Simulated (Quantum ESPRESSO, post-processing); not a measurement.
# 1T-SnSSe, 1 layer: a series in biaxial strain, part 2 of 2

What law, if any, do the results for 1T-SnSSe, 1 layer follow against biaxial strain?

Quantum ESPRESSO 7.5; plane-wave DFT, PBE, GBRV ultrasoft pseudopotentials.

So far. Step 9 (Relaxation with pw.x, 3 %): The relaxation lowers the energy by 4 meV an atom.

## Step 10: Self-consistent run, 3 %

File m7.scf.in:

```
&control
  prefix = 'm7.scf'
  outdir = './out'
  pseudo_dir = './pseudo'
  calculation = 'scf'
  tprnfor = .true.
  tefield = .true.
  dipfield = .true.
/
&system
  ibrav = 0
  nat = 3
  ntyp = 3
  ecutwfc = 40
  ecutrho = 200
  occupations = 'smearing'
  smearing = 'fd'
  degauss = 0.002
  edir = 3
  emaxpos = 0.97
  eopreg = 0.04
  eamp = 0.0
  nbnd = 17
/
&electrons
  conv_thr = 1e-09
  mixing_beta = 0.4
  electron_maxstep = 120
  mixing_mode = 'plain'
/
ATOMIC_SPECIES
  Se  78.9710  se_pbe_v1.uspp.F.UPF
  Sn  118.7100  sn_pbe_v1.4.uspp.F.UPF
  S   32.0600  s_pbe_v1.4.uspp.F.UPF
CELL_PARAMETERS angstrom
  3.87474446593000 0.00000000000000 0.00000000000000
  -1.93737223245000 3.35562714084000 0.00000000000000
  0.00000000000000 0.00000000000000 17.04787102000000
ATOMIC_POSITIONS crystal
  Se  0.666666666700 0.333333333300 0.412630857300
  Sn  0.000000000000 0.000000000000 0.505563169700
  S   0.333333333300 0.666666666700 0.589402717400
K_POINTS automatic
  12 12 1 0 0 0
```

Run with:

```console
$ OMP_NUM_THREADS=1 mpirun -n 4 pw.x -nk 4 -in m7.scf.in > m7.scf.out
```

Elapsed: 63 s, on 4 MPI ranks of Arm Neoverse V1, shared host; peak memory 0.62 GiB; 4.2 min of CPU time.

Numbers from this step:

- free energy: -3088.6546 eV
- Fermi energy: -1.687 eV
- dipole along the normal: -0.02430 e·Å
- valence top, on the run's zero: -2.238 eV
- conduction bottom, on the run's zero: -1.156 eV
- gap by band count: 1.082 eV

## Step 11: Relaxing the ions, 4 %

File m8.relax.in:

```
&control
  prefix = 'm8.relax'
  outdir = './out'
  pseudo_dir = './pseudo'
  nstep = 40
  forc_conv_thr = 0.0003
  calculation = 'relax'
  tstress = .true.
/
&system
  ibrav = 0
  nat = 3
  ntyp = 3
  ecutwfc = 50
  ecutrho = 250
  occupations = 'smearing'
  smearing = 'fd'
  degauss = 0.002
/
&electrons
  conv_thr = 1e-09
  mixing_beta = 0.4
  electron_maxstep = 120
  mixing_mode = 'plain'
/
&ions
/
ATOMIC_SPECIES
  Se  78.9710  se_pbe_v1.uspp.F.UPF
  Sn  118.7100  sn_pbe_v1.4.uspp.F.UPF
  S   32.0600  s_pbe_v1.4.uspp.F.UPF
CELL_PARAMETERS angstrom
  3.91236334424000 0.00000000000000 0.00000000000000
  -1.95618167160000 3.38820604512000 0.00000000000000
  0.00000000000000 0.00000000000000 17.04787102000000
ATOMIC_POSITIONS crystal
  Se  0.666666666700 0.333333333300 0.410376054200
  Sn  0.000000000000 0.000000000000 0.505617380500
  S   0.333333333300 0.666666666700 0.591603309700
K_POINTS automatic
  12 12 1 0 0 0
```

Run with:

```console
$ OMP_NUM_THREADS=1 mpirun -n 4 pw.x -nk 4 -in m8.relax.in > m8.relax.out
```

Elapsed: 2.9 min, on 4 MPI ranks; peak memory 0.74 GiB.

Step by step:

```
step  energy less that of the first step (eV)  largest force (eV/Å)
   1                                   0.0000                0.4265
   2                                  -0.0064                0.3525
   3                                  -0.0122                0.2719
   4                                  -0.0183                0.1574
   5                                  -0.0212                0.0138
   6                                  -0.0212                0.0079
   7                                  -0.0212                0.0004
```

The atoms that moved most (Å):

```
atom     dx     dy      dz  length
 Se1  0.000  0.000   0.051   0.051
  S3  0.000  0.000  -0.051   0.051
```

Final coordinates:

```
CELL_PARAMETERS angstrom
3.91236 0.00000 0.00000
-1.95618 3.38821 0.00000
0.00000 0.00000 17.04787
ATOMIC_POSITIONS crystal
Se 0.66667 0.33333 0.41339
Sn 0.00000 0.00000 0.50557
S 0.33333 0.66667 0.58863
```

The relaxation lowers the energy by 7 meV an atom.

Read from the output:

* free energy: -3088.7113 eV
* Fermi energy: -1.805 eV

## Step 12: Ground state, 4 %

File m8.scf.in:

```
&control
  prefix = 'm8.scf'
  outdir = './out'
  pseudo_dir = './pseudo'
  calculation = 'scf'
  tprnfor = .true.
  tefield = .true.
  dipfield = .true.
/
&system
  ibrav = 0
  nat = 3
  ntyp = 3
  ecutwfc = 40
  ecutrho = 200
  occupations = 'smearing'
  smearing = 'fd'
  degauss = 0.002
  edir = 3
  emaxpos = 0.97
  eopreg = 0.04
  eamp = 0.0
  nbnd = 17
/
&electrons
  conv_thr = 1e-09
  mixing_beta = 0.4
  electron_maxstep = 120
  mixing_mode = 'plain'
/
ATOMIC_SPECIES
  Se  78.9710  se_pbe_v1.uspp.F.UPF
  Sn  118.7100  sn_pbe_v1.4.uspp.F.UPF
  S   32.0600  s_pbe_v1.4.uspp.F.UPF
CELL_PARAMETERS angstrom
  3.91236334424000 0.00000000000000 0.00000000000000
  -1.95618167160000 3.38820604512000 0.00000000000000
  0.00000000000000 0.00000000000000 17.04787102000000
ATOMIC_POSITIONS crystal
  Se  0.666666666700 0.333333333300 0.413393976400
  Sn  0.000000000000 0.000000000000 0.505569078400
  S   0.333333333300 0.666666666700 0.588633689600
K_POINTS automatic
  12 12 1 0 0 0
```

Run with:

```console
$ OMP_NUM_THREADS=1 mpirun -n 4 pw.x -nk 4 -in m8.scf.in > m8.scf.out
```

It took 63 s on 4 MPI ranks; peak memory 0.65 GiB.

Numbers from this step:

| Property | Result |
| --- | --- |
| free energy | -3088.6235 eV |
| Fermi energy | -1.8 eV |
| dipole along the normal | -0.02471 e·Å |
| valence top, on the run's zero | -2.391 eV |
| conduction bottom, on the run's zero | -1.266 eV |
| gap by band count | 1.125 eV |

## Step 13: The series side by side

The series in one table, energies over the lowest:

```
biaxial strain  energy (eV)  gap along the path (eV)  upper vacuum level over the valence top of the mesh (eV)  lower vacuum level over that top (eV)
          -4 %       0.1460                   0.6229                                                     5.822                                  5.474
          -3 %       0.0870                   0.7056                                                     5.964                                  5.619
          -2 %       0.0439                   0.7821                                                     6.098                                  5.756
          -1 %       0.0157                   0.8532                                                     6.224                                  5.884
           0 %       0.0015                   0.9174                                                      6.34                                  6.004
           1 %       0.0000                   0.9814                                                     6.456                                  6.118
           2 %       0.0102                    1.035                                                     6.556                                  6.218
           3 %       0.0313                    1.082                                                     6.646                                  6.308
           4 %       0.0624                    1.118                                                     6.728                                  6.391
```

## Step 14: By hand

A parabola through the energies within ±2 % has E = 64.00 eV × ε² -0.832 eV × ε; for the curvature, over A = 12.256 Å² this is 64.00 × 1/12.256 × 16.02 = 84 N/m.

## Step 15: Summary of results

| Item | Value |
| --- | --- |
| C11 + C12 | 84 N/m |
| gap along the path, at -4 % and at 4 % | 0.62, 1.12 eV |
| upper vacuum level over the valence top of the mesh, at -4 % and at 4 % | 5.82, 6.73 eV |
| lower vacuum level over that top, at -4 % and at 4 % | 5.47, 6.39 eV |

What this shows: The series holds 9 members; C11 + C12: 84 N/m (PBE, GBRV ultrasoft). The energy is lowest at +0.6 % strain. From -4 % to 4 % the gap along the path rises from 0.62 to 1.12 eV. From -4 % to 4 % the upper vacuum level over the valence top of the mesh rises from 5.82 to 6.73 eV. From -4 % to 4 % the lower vacuum level over that top rises from 5.47 to 6.39 eV. Semilocal gaps are too small; the 1×1 cell can't ripple over many cells under compression as a free sheet would. No spin-orbit coupling.

[Logs are printed without paths, hosts, clocks, repeated set-up lines and the standing remarks that a program may print on its own settings, such as how far it seeks lower states.]

[Hosts, paths, dates, database ids (printed as entryN), source tags and the programs' standing remarks are cut or masked in the printed files.]

[Maps of the electrostatic potential energy from the unnamed code leave out the sawtooth potential of an applied field or a dipole correction, so their vacuum need not be flat; planar profiles and work functions include it.]
